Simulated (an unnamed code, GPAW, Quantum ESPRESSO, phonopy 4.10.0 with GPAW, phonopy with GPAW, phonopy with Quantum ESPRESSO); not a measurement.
# Na3Sc (Fm-3m): frozen phonons in the unit cell, part 2 of 2

Is this structure of Na3Sc (Fm-3m) stable at the zone centre, and do the programs agree?

Quantum ESPRESSO 7.5; DFT PBEsol, plane waves, GBRV ultrasoft pseudopotentials (first level; the others are named where they enter).

So far. Step 2 (A first look): No gap opens on this mesh, so smearing is kept; the start stands at -0.54 GPa. Step 5 (Force constants by phonopy, Quantum ESPRESSO PBEsol …): The lowest optical mode at Γ lies at 120 cm⁻¹.

The structure was built from a prototype and need not be the compound's stable phase.

## (7) Forces on displaced atoms, GPAW LDA (own cell)

Level of this step: DFT LDA, scalar-relativistic, plane waves, GPAW PAW setups (GPAW).

forces.py reads:

```python
import os
import numpy as np
from ase.io import read, write
from gpaw import GPAW, PW, FermiDirac
from glob import glob
from ase.parallel import parprint, world

def calculator(label):
    return GPAW(mode=PW(650), xc='LDA', kpts={'size': (10, 10, 10), 'gamma': True}, occupations=FermiDirac(0.1),
                convergence={'forces': 1e-4, 'density': 1e-7}, maxiter=200, txt=label + '.txt')

forces = []
for name in sorted(glob('POSCAR-*')):
    atoms = read(name, format='vasp')
    atoms.calc = calculator(name.replace('POSCAR', 'disp'))
    forces.append(atoms.get_forces())
    parprint(name, 'energy', round(atoms.get_potential_energy(), 6), 'eV  largest force', round(float(abs(forces[-1]).max()), 5), 'eV/A', flush=True)
if world.rank == 0:
    np.save('forces.npy', np.array(forces))
```

POSCAR reads:

```
Sc Na
 1.0000000000000000
    -3.8835453999999978    0.0000000000000000    3.8835453999999983
     0.0000000000000000    3.8835453999999978    3.8835453999999987
    -3.8835453999999983    3.8835453999999983    0.0000000000000000
 Sc  Na 
   1   3
Direct
  0.0000000000000000  0.0000000000000000  0.0000000000000000
  0.5000000000000000  0.4999999999999999  0.5000000000000000
  0.7500000000000000  0.7500000000000001  0.7499999999999999
  0.2500000000000000  0.2500000000000000  0.2500000000000000
```

displace.py reads:

```python
import phonopy
from phonopy.interface.calculator import read_crystal_structure, write_supercells_with_displacements

cell, info = read_crystal_structure('POSCAR', interface_mode='vasp')
ph = phonopy.Phonopy(cell, supercell_matrix=[1, 1, 1], primitive_matrix='P')
ph.generate_displacements(distance=0.01)
write_supercells_with_displacements('vasp', ph.supercell, ph.supercells_with_displacements)
ph.save('phonopy_disp.yaml')
print(len(ph.supercells_with_displacements), 'displaced supercells of', len(ph.supercell), 'atoms')
```

On the command line:

```
> python displace.py
> mpirun -n 4 gpaw python forces.py
```

Log:

```text
POSCAR-001 energy -7.732831 eV  largest force 0.01496 eV/A
POSCAR-002 energy -7.732878 eV  largest force 0.00846 eV/A
POSCAR-003 energy -7.732862 eV  largest force 0.01073 eV/A
```

Numbers from this step:

```yaml
net_force_left_over_by_displaced_cell: 0, 0, 0 eV/Å
```

The largest force components lie between 0.0085 and 0.015 eV/Å. The forces are taken at 650 eV, well under the cutoff of the relaxation, so they carry a larger basis error.

## (8) From forces to phonons, GPAW LDA (own cell)

phonons.py reads:

```python
import numpy as np
import phonopy

ph = phonopy.load('phonopy_disp.yaml', produce_fc=False, is_nac=False)
f = np.load('forces.npy')
ph.forces = f - f.mean(axis=1, keepdims=True)
ph.produce_force_constants()
ph.symmetrize_force_constants()
ph.run_qpoints([[0, 0, 0]])
print('THz', np.round(ph.qpoints.frequencies[0], 3))
ph.set_irreps([0, 0, 0], degeneracy_tolerance=0.05)
ph.show_irreps()
```

On the command line:

```
> python phonons.py
```

Log:

```text
THz [-0.     0.     0.     3.752  3.752  3.752  4.157  4.157  4.157  5.013
  5.013  5.013]

-------------------------------
  Irreducible representations
-------------------------------
q-point: [0. 0. 0.]
Point group: m-3m
Point group at q-point: m-3m

Original rotation matrices:

     1         2         3         4         5         6
 --------  --------  --------  --------  --------  --------
  1  0  0  -1  0  0   1  1  1  -1 -1 -1   0  1  0   0 -1  0
  0  1  0   0 -1  0   0  0 -1   0  0  1   1  0  0  -1  0  0
  0  0  1   0  0 -1  -1  0  0   1  0  0  -1 -1 -1   1  1  1

     7         8         9        10        11        12
 --------  --------  --------  --------  --------  --------
  0  0 -1   0  0  1   0  0  1   0  0 -1  -1  0  0   1  0  0
  1  1  1  -1 -1 -1  -1 -1 -1   1  1  1   0 -1  0   0  1  0
  0 -1  0   0  1  0   1  0  0  -1  0  0   1  1  1  -1 -1 -1

    13        14        15        16        17        18
 --------  --------  --------  --------  --------  --------
 -1 -1 -1   1  1  1   0 -1  0   0  1  0   0  0  1   0  0 -1
  0  0  1   0  0 -1  -1  0  0   1  0  0   0  1  0   0 -1  0
  0  1  0   0 -1  0   0  0 -1   0  0  1  -1 -1 -1   1  1  1

    19        20        21        22        23        24
 --------  --------  --------  --------  --------  --------
 -1  0  0   1  0  0  -1 -1 -1   1  1  1   0 -1  0   0  1  0
  0  0 -1   0  0  1   1  0  0  -1  0  0   1  1  1  -1 -1 -1
  0 -1  0   0  1  0   0  0  1   0  0 -1  -1  0  0   1  0  0

    25        26        27        28        29        30
 --------  --------  --------  --------  --------  --------
  1  0  0  -1  0  0   1  1  1  -1 -1 -1   0  1  0   0 -1  0
 -1 -1 -1   1  1  1   0 -1  0   0  1  0   0  0  1   0  0 -1
  0  1  0   0 -1  0   0  0 -1   0  0  1   1  0  0  -1  0  0

    31        32        33        34        35        36
 --------  --------  --------  --------  --------  --------
  0  0 -1   0  0  1  -1 -1 -1   1  1  1   0 -1  0   0  1  0
[...]
37        38        39        40        41        42
 --------  --------  --------  --------  --------  --------
[...]
43        44        45        46        47        48
 --------  --------  --------  --------  --------  --------
[...]
Transformation matrix:

-0.500  0.000 -0.500
 0.000  0.500  0.500
 0.500  0.500  0.000

Rotation matrices after transformation matrix:

     E         i        C4        S4       C4^2       sgh
 --------  --------  --------  --------  --------  --------
[...]
C4        S4       C4^2       sgh       C2        sgd
 --------  --------  --------  --------  --------  --------
[...]
C4^2       sgh       C2        sgd       C3        S6
 --------  --------  --------  --------  --------  --------
[...]
C2        sgd       C3        S6        C4        S4
 --------  --------  --------  --------  --------  --------
[...]
C3        S6        C2        sgd       C3        S6
 --------  --------  --------  --------  --------  --------
[...]
C4        S4        C3        S6        C4        S4
 --------  --------  --------  --------  --------  --------
[...]
0  1  0   0 -1  0   0  0  1   0  0 -1   0  0  1   0  0 -1
  1  0  0  -1  0  0   1  0  0  -1  0  0   0 -1  0   0  1  0

    C3        S6        C2        sgd       C3        S6
 --------  --------  --------  --------  --------  --------
  0 -1  0   0  1  0  -1  0  0   1  0  0   0 -1  0   0  1  0
  0  0  1   0  0 -1   0  0  1   0  0 -1   0  0 -1   0  0  1
 -1  0  0   1  0  0   0  1  0   0 -1  0   1  0  0  -1  0  0

    C2        sgd       C3        S6        C4        S4
 --------  --------  --------  --------  --------  --------
 -1  0  0   1  0  0   0  1  0   0 -1  0   1  0  0  -1  0  0
  0  0 -1   0  0  1   0  0 -1   0  0  1   0  0 -1   0  0  1
  0 -1  0   0  1  0  -1  0  0   1  0  0   0  1  0   0 -1  0

Character table:

  1 (  -0.000): T1u
    ( 3,   0.0) ( 3, 180.0) ( 1,   0.0) ( 1, 180.0) ( 1, 180.0) ( 1,   0.0)
    ( 1,   0.0) ( 1, 180.0) ( 1, 180.0) ( 1,   0.0) ( 1, 180.0) ( 1,   0.0)
    ( 1, 180.0) ( 1,   0.0) ( 1, 180.0) ( 1,   0.0) ( 0,   0.0) ( 0,   0.0)
    ( 1, 180.0) ( 1,   0.0) ( 0,   0.0) ( 0,   0.0) ( 1,   0.0) ( 1, 180.0)
    ( 0,   0.0) ( 0,   0.0) ( 1, 180.0) ( 1,   0.0) ( 0,   0.0) ( 0,   0.0)
    ( 1,   0.0) ( 1, 180.0) ( 0,   0.0) ( 0,   0.0) ( 1,   0.0) ( 1, 180.0)
    ( 0,   0.0) ( 0,   0.0) ( 1, 180.0) ( 1,   0.0) ( 0,   0.0) ( 0,   0.0)
    ( 1, 180.0) ( 1,   0.0) ( 0,   0.0) ( 0,   0.0) ( 1,   0.0) ( 1, 180.0)

  4 (   3.752): T1u
    ( 3,   0.0) ( 3, 180.0) ( 1,   0.0) ( 1, 180.0) ( 1, 180.0) ( 1,   0.0)
    ( 1,   0.0) ( 1, 180.0) ( 1, 180.0) ( 1,   0.0) ( 1, 180.0) ( 1,   0.0)
    ( 1, 180.0) ( 1,   0.0) ( 1, 180.0) ( 1,   0.0) ( 0,   0.0) ( 0,   0.0)
    ( 1, 180.0) ( 1,   0.0) ( 0,   0.0) ( 0,   0.0) ( 1,   0.0) ( 1, 180.0)
    ( 0,   0.0) ( 0,   0.0) ( 1, 180.0) ( 1,   0.0) ( 0,   0.0) ( 0,   0.0)
    ( 1,   0.0) ( 1, 180.0) ( 0,   0.0) ( 0,   0.0) ( 1,   0.0) ( 1, 180.0)
    ( 0,   0.0) ( 0,   0.0) ( 1, 180.0) ( 1,   0.0) ( 0,   0.0) ( 0,   0.0)
    ( 1, 180.0) ( 1,   0.0) ( 0,   0.0) ( 0,   0.0) ( 1,   0.0) ( 1, 180.0)

  7 (   4.157): T2g
[...]
10 (   5.013): T1u
    ( 3,   0.0) ( 3, 180.0) ( 1,   0.0) ( 1, 180.0) ( 1, 180.0) ( 1,   0.0)
    ( 1,   0.0) ( 1, 180.0) ( 1, 180.0) ( 1,   0.0) ( 1, 180.0) ( 1,   0.0)
    ( 1, 180.0) ( 1,   0.0) ( 1, 180.0) ( 1,   0.0) ( 0,   0.0) ( 0,   0.0)
    ( 1, 180.0) ( 1,   0.0) ( 0,   0.0) ( 0,   0.0) ( 1,   0.0) ( 1, 180.0)
    ( 0,   0.0) ( 0,   0.0) ( 1, 180.0) ( 1,   0.0) ( 0,   0.0) ( 0,   0.0)
    ( 1,   0.0) ( 1, 180.0) ( 0,   0.0) ( 0,   0.0) ( 1,   0.0) ( 1, 180.0)
    ( 0,   0.0) ( 0,   0.0) ( 1, 180.0) ( 1,   0.0) ( 0,   0.0) ( 0,   0.0)
    ( 1, 180.0) ( 1,   0.0) ( 0,   0.0) ( 0,   0.0) ( 1,   0.0) ( 1, 180.0)
```

Worked out from the results:

- highest optical zone-centre mode (no LO-TO term): 167.2 cm⁻¹
- lowest optical zone-centre mode: 125.2 cm⁻¹

No LO-TO term; unit eigenvectors of the mass-weighted matrix. The modes at Γ (shares of kinetic energy by element, %):

```csv
mode,frequency (cm⁻¹),symmetry,Sc %,Na %
1,0.0,T1u,39,61
2,0.0,T1u,39,61
3,0.0,T1u,39,61
4,125.2,T1u,34,66
5,125.2,T1u,34,66
6,125.2,T1u,34,66
7,138.7,T2g,0,100
8,138.7,T2g,0,100
9,138.7,T2g,0,100
10,167.2,T1u,27,73
11,167.2,T1u,27,73
12,167.2,T1u,27,73
```

The highest optical mode goes from 161 cm⁻¹ in the first level to 167 cm⁻¹, in a cell 6.9 % smaller, which alone would push it that way.

## (9) Side by side: Quantum ESPRESSO PBEsol GBRV ultrasoft 45 (own cell) and GPAW LDA 650 (own cell)

Both runs label their modes, so like is set beside like.

Numbers from this step:

* root-mean-square difference: 5.56 cm⁻¹
* largest difference: 6.14 cm⁻¹

Optical modes, paired by symmetry label. Frequencies side by side, by row:

```csv
q (reciprocal lattice),mode,Quantum ESPRESSO PBEsol GBRV ultrasoft 45 (own cell) (cm⁻¹),GPAW LDA 650 (own cell) (cm⁻¹)
0 0 0,4,119.9,125.2
0 0 0,5,119.9,125.2
0 0 0,6,119.9,125.2
0 0 0,7,133.4,138.7
0 0 0,8,133.4,138.7
0 0 0,9,133.4,138.7
0 0 0,10,161.1,167.2
0 0 0,11,161.1,167.2
0 0 0,12,161.1,167.2
```

The largest difference on the solved modes is 6.1 cm⁻¹, 3.8 % of the first level's highest frequency, on a mode that goes from 161 to 167 cm⁻¹.

## (10) Displaced cells, GPAW LDA dzp

Atomic orbitals (dzp) on a grid make a smaller and less complete basis than plane waves.

This step: DFT LDA, scalar-relativistic, numerical atomic orbitals (dzp), GPAW PAW setups (GPAW 26.7.0).

forces.py: that of step 7 with these lines changed.

```diff
@@ -3,3 +3,3 @@
 from ase.io import read, write
-from gpaw import GPAW, PW, FermiDirac
+from gpaw import GPAW, FermiDirac
 from glob import glob
@@ -8,4 +8,4 @@
 def calculator(label):
-    return GPAW(mode=PW(650), xc='LDA', kpts={'size': (10, 10, 10), 'gamma': True}, occupations=FermiDirac(0.1),
-                convergence={'forces': 1e-4, 'density': 1e-7}, maxiter=200, txt=label + '.txt')
+    return GPAW(mode='lcao', basis='dzp', h=0.14, xc='LDA', kpts={'size': (10, 10, 10), 'gamma': True},
+                occupations=FermiDirac(0.1), convergence={'density': 1e-7}, maxiter=200, txt=label + '.txt')
```

POSCAR reads:

```
Sc Na
 1.0000000000000000
    -3.9779077999999983    0.0000000000000000    3.9779077999999979
     0.0000000000000000    3.9779077999999983    3.9779077999999983
    -3.9779077999999992    3.9779077999999988    0.0000000000000000
 Sc  Na 
   1   3
Direct
 -0.0000000000000000  0.0000000000000000 -0.0000000000000000
  0.4999999999999999  0.5000000000000000  0.5000000000000000
  0.7500000000000000  0.7499999999999999  0.7499999999999999
  0.2500000000000000  0.2500000000000000  0.2500000000000000
```

displace.py is that of step 7.

On the command line:

```
> python displace.py
> mpirun -n 4 gpaw python forces.py
```

Log:

```text

```

The run was cut off at its time limit.

The time allotted to this level ran out, so this level gives no phonons.

## (11) The ladder

Results are set side by side.

Optical modes at the zone centre, no LO-TO term. Levels:

```csv
level,volume (Å³/atom),highest (cm⁻¹),median (cm⁻¹),lowest optical (cm⁻¹),imaginary modes
Quantum ESPRESSO PBEsol GBRV ultrasoft 45 (own cell),31.47,161.1,133.4,119.9,0
GPAW LDA 650 (own cell),29.29,167.2,138.7,125.2,0
```

The highest mode spans 161.1 to 167.2 cm⁻¹ over the rows.

## (12) Results

```yaml
space_group_after_relaxation: Fm-3m
highest_and_lowest_optical_mode_quantum_espresso_pbesol_gbrv_ultrasoft_45_own_cell: 161 and 120 cm⁻¹
highest_and_lowest_optical_mode_gpaw_lda_650_own_cell: 167 and 125 cm⁻¹
highest_optical_zone_centre_mode_no_lo_to_term_first_level: 161.1 cm⁻¹
```

What this shows: With Quantum ESPRESSO PBEsol the optical modes of Na3Sc at the zone centre run from 120 to 161 cm⁻¹, so it is stable at Γ. Each in its own relaxed cell, GPAW LDA 650 misses Quantum ESPRESSO PBEsol GBRV ultrasoft 45 by 3.5 % of its highest frequency (root mean square). The cell of GPAW LDA 650 differs by 6.9 % in volume, so its closeness in frequency holds a cancellation. No phonons were obtained from GPAW LDA dzp. No row of the table has an imaginary mode at the zone centre; other wavevectors were not solved. These are harmonic frequencies at zero temperature: anharmonic shifts and linewidths and thermal expansion are left out. In a metal the frequencies hang on the k mesh and the smearing, most of all near Kohn anomalies. The unnamed code's run uses PAW files made for PBE under another functional. The structure is a hypothetical one, built on a prototype. The electrons are smeared by 0.1 eV in the forces, which acts like an electron temperature; in a metal or semimetal, modes can move by several per cent with it and with the k mesh.

[Host names and launcher messages were left out of these logs when they were recorded.]

[Logs are printed without paths, hosts, clocks, repeated set-up lines and the standing remarks that a program may print on its own settings, such as how far it seeks lower states.]

[Hosts, paths, dates, database ids (printed as entryN), source tags and the programs' standing remarks are cut or masked in the printed files.]
